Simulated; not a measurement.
# 1T-MgF2 monolayer in a perpendicular field, part 3 of 4

Aim: how the 1T-MgF2 monolayer screens a field along its normal, and what the field does to its bands. A positive field points along +c.

Plane-wave DFT, PBE-D3(BJ), built-in PAW (the session's first sound run).

So far, gap along the path (eV): step 3 (single point, field 0, start network) 7.50; step 5 (field -0.1 V/Å) 7.49; step 6 (field 0.2 V/Å) 7.46; step 7 (field -0.2 V/Å) 7.46; step 8 (field 0.35 V/Å) 7.38.

## Step 9: Response, atoms held

This step: plane-wave DFT, PBE-D3(BJ), built-in PAW; response to a field along the normal, atoms held.

The dipoles give the slope, and the difference of two potentials shows where the field is screened.

This step gave:

```yaml
equivalent_conductor_thickness_p_eps_0ae: 2.061 Å
distance_between_the_outer_atoms: 1.893 Å
```

Table of dipole of the cell by applied field:

| applied field (V/Å) | dipole of the cell (e·Å) |
| --- | --- |
| -0.200 | -0.0189 |
| -0.100 | -0.00945 |
| 0.000 | 2.0e-7 |
| 0.100 | 0.00945 |
| 0.200 | 0.0189 |
| 0.350 | 0.0331 |

Local field over the applied field, running mean. From the potentials at -0.1 and 0.1 V/Å; running mean over 2.5 Å. Local field over applied field against z:

| z (Å) | local field over applied field |
| --- | --- |
| 4.13 | 1.000 |
| 4.57 | 1.000 |
| 4.86 | 1.000 |
| 5.30 | 0.999 |
| 5.75 | 0.998 |
| 6.19 | 0.993 |
| 6.48 | 0.984 |
| 6.93 | 0.953 |
| 7.37 | 0.885 |
| 7.81 | 0.789 |
| 8.10 | 0.720 |
| 8.55 | 0.624 |
| 8.99 | 0.542 |
| 9.28 | 0.491 |
| 9.73 | 0.443 |
| 10.17 | 0.443 |
| 10.61 | 0.491 |
| 10.90 | 0.542 |
| 11.35 | 0.624 |
| 11.79 | 0.720 |
| 12.08 | 0.789 |
| 12.53 | 0.885 |
| 12.97 | 0.953 |
| 13.41 | 0.984 |
| 13.70 | 0.993 |
| 14.15 | 0.998 |
| 14.59 | 0.999 |
| 15.03 | 1.000 |
| 15.32 | 1.000 |
| 15.77 | 1.000 |

Electrons, planar mean, per unit field. Induced electron density against z:

z (Å), induced electron density (e/Å³ per V/Å) and a bar from the least value:
```
     4.13    0.00000 ###############
     4.42    0.00000 ###############
     4.72    0.00000 ###############
     5.01    0.00000 ###############
     5.45    0.00000 ###############
     5.75    0.00001 ###############
     6.04    0.00002 ###############
     6.34    0.00004 ###############
     6.63    0.00008 ###############
     6.93    0.00019 ################
     7.22    0.00040 #################
     7.52    0.00081 ###################
     7.96    0.00205 #########################
     8.25    0.00309 ##############################
     8.55    0.00275 ############################
     8.84    0.00035 #################
     9.14    0.00101 ####################
     9.43   -0.00086 ###########
     9.73   -0.00089 ###########
    10.17    0.00089 ###################
    10.46    0.00086 ###################
    10.76   -0.00101 ##########
    11.05   -0.00035 #############
    11.35   -0.00275 ##
    11.64   -0.00309 
    11.94   -0.00205 #####
    12.38   -0.00081 ###########
    12.67   -0.00040 #############
    12.97   -0.00019 ##############
    13.26   -0.00008 ###############
    13.56   -0.00004 ###############
    13.85   -0.00002 ###############
    14.15   -0.00001 ###############
    14.44    0.00000 ###############
    14.88    0.00000 ###############
    15.18    0.00000 ###############
    15.47    0.00000 ###############
    15.77    0.00000 ###############
```

The smaller of the gaps on the path and on the k-mesh, counted as 0 under 0.03 eV; in a wide-gap layer a fall can come from a state in the tilted vacuum. The gap by applied field:

| applied field (V/Å) | gap (eV) |
| --- | --- |
| -0.200 | 7.46 |
| -0.100 | 7.49 |
| 0.000 | 7.50 |
| 0.100 | 7.49 |
| 0.200 | 7.46 |
| 0.350 | 7.38 |

By hand: between -0.1 and 0.1 V/Å the dipole changes by 0.01890 e·Å, a slope of 0.09450 e·Å²/V. A perfect conductor of thickness t has p = ε₀AEt, so t = 180.95 × 0.09450 / 8.295 = 2.06 Å (e/ε₀ = 180.95 V·Å, A in Å²).

The induced dipole is that of a conductor 2.06 Å thick.

## Step 10: Same geometry, cutoff 420 eV, functional LDA

This step: plane-wave DFT, LDA, built-in PAW.

The geometry is kept and the functional is LDA; other changes against the main runs: SCF threshold 1.0e-10 → 1.0e-09 eV, k-mesh 18×18×1 → 12×12×1 and no dispersion term, which doesn't act on the electrons.

input.yaml

```yaml
crystal:
  lattice:
    - [3.0949034592, 0.0, 0.0]
    - [-1.5474517296, 2.6802650179, 0.0]
    - [0.0, 0.0, 19.8928449848]
  atoms:
    - { symbol: F, position: [0.6666666667, 0.3333333333, 0.4524239749] }
    - { symbol: Mg, position: [0.0, 0.0, 0.5] }
    - { symbol: F, position: [0.3333333333, 0.6666666667, 0.5475760251] }
kpoints:
  mp_grid: { grid: [12, 12, 1] }
hamiltonian:
  xc: lda
scf:
  occupations: { method: fermi_dirac, width: 0.02585 }
  convergence: { dr2_threshold: 1.0e-09 }
efield:
  axis: 3
  dipole_correction: true
  ramp_position: 0.913
  ramp_width: 0.1739
  amplitude: 0.1
output:
  write_potential: true
  write_density: true
  volumetric_format: npy
```

On the command line:

```console
> dft run input.yaml --threads 2 --pin off --max-ram 3072MiB --backend cpu --events-out ev --progress --plain --runs-dir out
```

Numbers of over 12 decimals in the logs are rounded to 6 here.

The log of the run:

```text
[...]
Crystal: 3 atoms, lattice volume = 165.014 Å³
Basis set: ecut = 420 eV, 3187 PW (Γ)
Bands: 16, of which v1, the nominal top of the filled ones, is band 12 counted from 1 (11 counted from 0)
Symmetry: 6 space group operations
k-points: 19 of 144 (time reversal used)
[...]
SCF iter   1: F=—  HF=-3495.049868 eV  |F-HF|=—  |Δ(HF+E_count)|=         —  Δρ=4.86e-2  dr2=3.62e0  ethr=3.10e-3  p=0.016 e·Å  D=1.76e-2 V/Å  ΔV_dip=-0.35 eV  dr2_dipole=9.47e-5  V_vac-E_F(+/−)=9.24/8.01 eV  ⟨swp⟩=7.6  Hψ=1886  notcnv=0
[...]
SCF iter   9: F=-3493.845383 eV  HF=-3493.845383 eV  |F-HF|=5.55e-11  |Δ(HF+E_count)|=  1.89e-10  Δρ=4.94e-7  dr2=1.71e-10  ethr=4.17e-12  p=0.009 e·Å  D=1.04e-2 V/Å  ΔV_dip=-0.21 eV  dr2_dipole=2.38e-12  V_vac-E_F(+/−)=7.05/5.68 eV  ⟨swp⟩=5.0  Hψ=1145  notcnv=0
SCF 1 converged in 9 iterations: F = -3493.845383 eV  dr2 = 1.71e-10
[...]
SCF converged after 9 iterations
Free energy (F): -3493.845383 eV
[...]
Internal energy: -3493.845383 eV  (E = F + TS)
E sigma→0 (E₀):  -3493.845383 eV
Fermi energy:    -4.046996 eV
Dipole field:    D = 0.010416 V/Å  (p = 0.009498 e·Å, saw-weighted, corrected)
Work function:   not extracted (applied field tilts the vacuum); planar V_es + V_field profile in the machine report
[...]
--- Band table (eV; the first three rows and the last of 19) ---
  k-point 0: bands = [... 8 lower, -8.8129, -8.1574, -8.1574, -8.0141, -0.4129, 1.3717, 2.1063, 3.0219]
  k-point 1: bands = [... 8 lower, -8.8388, -8.2672, -8.1709, -7.9303, -0.1729, 1.5168, 2.2535, 3.1682]
  k-point 2: bands = [... 8 lower, -8.9073, -8.4937, -8.2083, -7.8151, 0.4786, 1.9427, 2.6925, 3.6004]
  k-point 18: bands = [... 8 lower, -9.9691, -8.8534, -8.0622, -8.0198, 5.5690, 6.0808, 6.1644, 6.5465]
```

Elapsed: 3 s, on 2 threads of AMD EPYC 7B13 (Zen 3), shared host; peak memory 0.42 GiB.

This step gave:

| Quantity | Value |
| --- | --- |
| dipole along the normal | 0.009498 e·Å |

The dipole is 0.00950 e·Å.

## Step 11: Same geometry, cutoff 420 eV, functional LDA (run 2)

The same run in the opposite field.

input.yaml: that of step 10 with these lines changed.

```diff
@@ -21,3 +21,3 @@
   ramp_width: 0.1739
-  amplitude: 0.1
+  amplitude: -0.1
 output:
```

The log of the run:

```text
[...]
Crystal: 3 atoms, lattice volume = 165.014 Å³
Basis set: ecut = 420 eV, 3187 PW (Γ)
Bands: 16, of which v1, the nominal top of the filled ones, is band 12 counted from 1 (11 counted from 0)
Symmetry: 6 space group operations
k-points: 19 of 144 (time reversal used)
[...]
--- Band table (eV; the first three rows and the last of 19) ---
  k-point 0: bands = [... 8 lower, -8.8131, -8.1576, -8.1576, -8.0143, -0.4130, 1.3715, 2.1064, 3.0221]
  k-point 1: bands = [... 8 lower, -8.8389, -8.2674, -8.1710, -7.9305, -0.1731, 1.5166, 2.2536, 3.1684]
  k-point 2: bands = [... 8 lower, -8.9074, -8.4939, -8.2085, -7.8153, 0.4784, 1.9425, 2.6926, 3.6005]
  k-point 18: bands = [... 8 lower, -9.9693, -8.8535, -8.0624, -8.0200, 5.5688, 6.0807, 6.1642, 6.5463]
[key lines of the parts left out:]
SCF converged after 9 iterations
Free energy (F): -3493.845383 eV
Fermi energy:    -4.047173 eV
Dipole field:    D = -0.010416 V/Å  (p = -0.009498 e·Å, saw-weighted, corrected)
```

Wall time 3.1 s (2 threads); peak memory 0.42 GiB.

The dipole is -0.00950 e·Å.

## Step 12: Response at this level

This step: plane-wave DFT, LDA, built-in PAW; response to a field along the normal, atoms held.

The two signs of the field give the slope at this level.

Numbers from this step:

| Quantity | Value |
| --- | --- |
| equivalent conductor thickness p/(ε₀AE) | 2.072 Å |

The induced dipole is that of a conductor 2.07 Å thick.

## Step 13: Same geometry, cutoff 420 eV, functional PBE

This step: plane-wave DFT, PBE, built-in PAW.

The geometry is kept and the functional is PBE; other changes against the main runs: SCF threshold 1.0e-10 → 1.0e-09 eV, k-mesh 18×18×1 → 12×12×1 and no dispersion term, which doesn't act on the electrons.

input.yaml: that of step 11 with these lines changed.

```diff
@@ -12,3 +12,3 @@
 hamiltonian:
-  xc: lda
+  xc: pbe
 scf:
@@ -21,3 +21,3 @@
   ramp_width: 0.1739
-  amplitude: -0.1
+  amplitude: 0.1
 output:
```

The log of the run:

```text
[...]
Crystal: 3 atoms, lattice volume = 165.014 Å³
Basis set: ecut = 420 eV, 3187 PW (Γ)
Bands: 16, of which v1, the nominal top of the filled ones, is band 12 counted from 1 (11 counted from 0)
Symmetry: 6 space group operations
k-points: 19 of 144 (time reversal used)
[...]
--- Band table (eV; the first three rows and the last of 19) ---
  k-point 0: bands = [... 8 lower, -8.4417, -7.7999, -7.7999, -7.6588, 0.0718, 1.5630, 2.1578, 3.0759]
  k-point 1: bands = [... 8 lower, -8.4666, -7.9055, -7.8130, -7.5781, 0.3047, 1.7058, 2.3046, 3.2241]
  k-point 2: bands = [... 8 lower, -8.5327, -8.1244, -7.8494, -7.4664, 0.9400, 2.1297, 2.7427, 3.6639]
  k-point 18: bands = [... 8 lower, -9.5578, -8.4691, -7.7076, -7.6650, 6.2088, 6.6905, 6.7882, 7.0530]
[key lines of the parts left out:]
SCF converged after 9 iterations
Free energy (F): -3545.241841 eV
Fermi energy:    -3.630370 eV
Dipole field:    D = 0.010365 V/Å  (p = 0.009453 e·Å, saw-weighted, corrected)
```

It took 3.4 s on 2 threads; peak memory 0.42 GiB; 6.2 s of CPU time.

The dipole is 0.00945 e·Å.

## Step 14: Same geometry, cutoff 420 eV, functional PBE (run 2)

The same run in the opposite field.

input.yaml: that of step 13 with these lines changed.

```diff
@@ -21,3 +21,3 @@
   ramp_width: 0.1739
-  amplitude: 0.1
+  amplitude: -0.1
 output:
```

The log of the run:

```text
[...]
Crystal: 3 atoms, lattice volume = 165.014 Å³
Basis set: ecut = 420 eV, 3187 PW (Γ)
Bands: 16, of which v1, the nominal top of the filled ones, is band 12 counted from 1 (11 counted from 0)
Symmetry: 6 space group operations
k-points: 19 of 144 (time reversal used)
[...]
--- Band table (eV; the first three rows and the last of 19) ---
  k-point 0: bands = [... 8 lower, -8.4419, -7.8001, -7.8001, -7.6589, 0.0716, 1.5628, 2.1580, 3.0760]
  k-point 1: bands = [... 8 lower, -8.4668, -7.9057, -7.8132, -7.5783, 0.3046, 1.7056, 2.3047, 3.2242]
  k-point 2: bands = [... 8 lower, -8.5329, -8.1245, -7.8496, -7.4665, 0.9398, 2.1295, 2.7428, 3.6640]
  k-point 18: bands = [... 8 lower, -9.5580, -8.4693, -7.7078, -7.6652, 6.2086, 6.6903, 6.7880, 7.0529]
[key lines of the parts left out:]
SCF converged after 9 iterations
Free energy (F): -3545.241841 eV
Fermi energy:    -3.630547 eV
Dipole field:    D = -0.010365 V/Å  (p = -0.009453 e·Å, saw-weighted, corrected)
```

It took 3.3 s on 2 threads; peak memory 0.42 GiB.

The dipole is -0.00945 e·Å.

## Step 15: Response at this level

This step: plane-wave DFT, PBE, built-in PAW; response to a field along the normal, atoms held.

The induced dipole is that of a conductor 2.06 Å thick.

## Step 16: Same geometry, cutoff 500 eV, functional r2SCAN

This step: plane-wave DFT, r2SCAN, built-in PAW.

The geometry is kept and the functional is r2SCAN; other changes against the main runs: SCF threshold 1.0e-10 → 1.0e-09 eV, cutoff 420 → 500, k-mesh 18×18×1 → 12×12×1 and no dispersion term, which doesn't act on the electrons.

input.yaml: that of step 14 with these lines changed.

```diff
@@ -12,3 +12,3 @@
 hamiltonian:
-  xc: pbe
+  xc: r2scan
 scf:
@@ -21,3 +21,3 @@
   ramp_width: 0.1739
-  amplitude: -0.1
+  amplitude: 0.1
 output:
```

The log of the run:

```text
[...]
Crystal: 3 atoms, lattice volume = 165.014 Å³
Basis set: ecut = 500 eV, 4213 PW (Γ), exchange–correlation on 96×96×600 points (64 copies of the dense FFT grid, shifted against one another)
Bands: 16, of which v1, the nominal top of the filled ones, is band 12 counted from 1 (11 counted from 0)
Symmetry: 6 space group operations
k-points: 19 of 144 (time reversal used)
[...]
--- Band table (eV; the first three rows and the last of 19) ---
  k-point 0: bands = [... 8 lower, -9.0023, -8.3489, -8.3489, -8.1923, 0.5495, 1.9510, 2.3582, 3.3362]
  k-point 1: bands = [... 8 lower, -9.0266, -8.4509, -8.3623, -8.1160, 0.7832, 2.0977, 2.5046, 3.4866]
  k-point 2: bands = [... 8 lower, -9.0914, -8.6653, -8.3997, -8.0094, 1.4246, 2.5348, 2.9400, 3.9325]
  k-point 18: bands = [... 8 lower, -10.1055, -9.0097, -8.2626, -8.2186, 6.8490, 7.2355, 7.3452, 7.6328]
[key lines of the parts left out:]
SCF converged after 9 iterations
Free energy (F): -3551.188116 eV
Fermi energy:    -3.665009 eV
Dipole field:    D = 0.009951 V/Å  (p = 0.009074 e·Å, saw-weighted, corrected)
```

The job ended after 7.2 s (2 threads; peak memory 0.65 GiB).

The dipole is 0.00907 e·Å.

## Step 17: Same geometry, cutoff 500 eV, functional r2SCAN (run 2)

The same run in the opposite field.

input.yaml: that of step 16 with these lines changed.

```diff
@@ -21,3 +21,3 @@
   ramp_width: 0.1739
-  amplitude: 0.1
+  amplitude: -0.1
 output:
```

The log of the run:

```text
[...]
Crystal: 3 atoms, lattice volume = 165.014 Å³
Basis set: ecut = 500 eV, 4213 PW (Γ), exchange–correlation on 96×96×600 points (64 copies of the dense FFT grid, shifted against one another)
Bands: 16, of which v1, the nominal top of the filled ones, is band 12 counted from 1 (11 counted from 0)
Symmetry: 6 space group operations
k-points: 19 of 144 (time reversal used)
[...]
--- Band table (eV; the first three rows and the last of 19) ---
  k-point 0: bands = [... 8 lower, -9.0025, -8.3490, -8.3490, -8.1925, 0.5493, 1.9509, 2.3584, 3.3364]
  k-point 1: bands = [... 8 lower, -9.0268, -8.4511, -8.3625, -8.1162, 0.7830, 2.0976, 2.5047, 3.4868]
  k-point 2: bands = [... 8 lower, -9.0916, -8.6655, -8.3998, -8.0096, 1.4244, 2.5347, 2.9402, 3.9327]
  k-point 18: bands = [... 8 lower, -10.1056, -9.0099, -8.2628, -8.2188, 6.8488, 7.2354, 7.3450, 7.6326]
[key lines of the parts left out:]
SCF converged after 9 iterations
Free energy (F): -3551.188116 eV
Fermi energy:    -3.665188 eV
Dipole field:    D = -0.009951 V/Å  (p = -0.009075 e·Å, saw-weighted, corrected)
```

It took 7.8 s on 2 threads; peak memory 0.64 GiB.

The dipole is -0.00907 e·Å.

## Step 18: Response at this level

This step: plane-wave DFT, r2SCAN, built-in PAW; response to a field along the normal, atoms held.

The induced dipole is that of a conductor 1.98 Å thick.

## Step 19: Same geometry, cutoff 420 eV, functional HSE06

This step: plane-wave DFT, HSE06, built-in PAW.

The geometry is kept and the functional is HSE06; other changes against the main runs: SCF threshold 1.0e-10 → 1.0e-09 eV, k-mesh 18×18×1 → 12×12×1 and no dispersion term, which doesn't act on the electrons.

input.yaml: that of step 17 with these lines changed.

```diff
@@ -12,3 +12,3 @@
 hamiltonian:
-  xc: r2scan
+  xc: hse06
 scf:
@@ -21,3 +21,3 @@
   ramp_width: 0.1739
-  amplitude: -0.1
+  amplitude: 0.1
 output:
```

The log of the run:

```text
[...]
Crystal: 3 atoms, lattice volume = 165.014 Å³
Basis set: ecut = 420 eV, 3187 PW (Γ)
Bands: 16, of which v1, the nominal top of the filled ones, is band 12 counted from 1 (11 counted from 0)
Symmetry: 6 space group operations
k-points: 19 of 144 (time reversal used)
[...]
k-point 0: bands = [... 8 lower, -10.1412, -9.4555, -9.4555, -9.3237, 0.5702, 1.7819]
  k-point 1: bands = [... 8 lower, -10.1672, -9.5616, -9.4696, -9.2449, 0.7987, 1.9287]
  k-point 2: bands = [... 8 lower, -10.2366, -9.7890, -9.5087, -9.1368, 1.4255, 2.3662]
  k-point 18: bands = [... 8 lower, -11.3114, -10.1518, -9.4034, -9.3609, 6.9223, 7.3371]
  guard bands above this table: 2 of the run's 16 bands. The solve was not asked for them (output.publish_guard_bands: true or output.eigenvalues: true publishes all)
[key lines of the parts left out:]
Free energy (F): -3545.300081 eV
Fermi energy:    -4.219659 eV
Dipole field:    D = 0.009764 V/Å  (p = 0.008904 e·Å, saw-weighted, corrected)
```

Elapsed: 1.7 min, on 2 threads; peak memory 2.3 GiB; 3.3 min of CPU time.

The dipole is 0.00890 e·Å.

## Step 20: Same geometry, cutoff 420 eV, functional HSE06 (run 2)

The same run in the opposite field.

input.yaml: that of step 19 with these lines changed.

```diff
@@ -21,3 +21,3 @@
   ramp_width: 0.1739
-  amplitude: 0.1
+  amplitude: -0.1
 output:
```

The log of the run:

```text
[...]
Crystal: 3 atoms, lattice volume = 165.014 Å³
Basis set: ecut = 420 eV, 3187 PW (Γ)
Bands: 16, of which v1, the nominal top of the filled ones, is band 12 counted from 1 (11 counted from 0)
Symmetry: 6 space group operations
k-points: 19 of 144 (time reversal used)
[...]
--- Band table (eV; the first three rows and the last of 19) ---
  k-point 0: bands = [... 8 lower, -10.1414, -9.4557, -9.4557, -9.3239, 0.5700, 1.7818]
  k-point 1: bands = [... 8 lower, -10.1674, -9.5618, -9.4698, -9.2451, 0.7985, 1.9285]
  k-point 2: bands = [... 8 lower, -10.2367, -9.7892, -9.5089, -9.1370, 1.4253, 2.3660]
  k-point 18: bands = [... 8 lower, -11.3116, -10.1520, -9.4036, -9.3611, 6.9222, 7.3370]
[...]
[key lines of the parts left out:]
Free energy (F): -3545.300081 eV
Fermi energy:    -4.219838 eV
Dipole field:    D = -0.009764 V/Å  (p = -0.008904 e·Å, saw-weighted, corrected)
```

Run time: 95 s. Hardware: 2 threads; peak memory 2.3 GiB.

The dipole is -0.00890 e·Å.

## Step 21: The series together

Times are for 2 threads of AMD EPYC 7B13 (Zen 3), shared host. Results by setting:

| no. | functional | field | dipole along the normal (e·Å) | time | memory (GiB) |
| --- | --- | --- | --- | --- | --- |
| 1 | lda | 0.1 V/Å | 0.009498 | 3 s | 0.42 |
| 2 | lda | -0.1 V/Å | -0.009498 | 3.1 s | 0.42 |
| 3 | pbe | 0.1 V/Å | 0.009453 | 3.4 s | 0.42 |
| 4 | pbe | -0.1 V/Å | -0.009453 | 3.3 s | 0.42 |
| 5 | r2scan | 0.1 V/Å | 0.009074 | 7.2 s | 0.65 |
| 6 | r2scan | -0.1 V/Å | -0.009075 | 7.8 s | 0.64 |
| 7 | hse06 | 0.1 V/Å | 0.008904 | 1.7 min | 2.3 |
| 8 | hse06 | -0.1 V/Å | -0.008904 | 95 s | 2.3 |

## Step 22: Response at this level

This step: plane-wave DFT, HSE06, built-in PAW; response to a field along the normal, atoms held.

The induced dipole is that of a conductor 1.94 Å thick.

(Part 3 of 4 ends here.)

[Logs are printed without paths, hosts, clocks, repeated set-up lines and the standing remarks that a program may print on its own settings, such as how far it seeks lower states.]

[Hosts, paths, dates, database ids (printed as entryN), source tags and the programs' standing remarks are cut or masked in the printed files.]

[Maps of the electrostatic potential energy from the program leave out the sawtooth potential of an applied field or a dipole correction, so their vacuum need not be flat; planar profiles and work functions include it.]
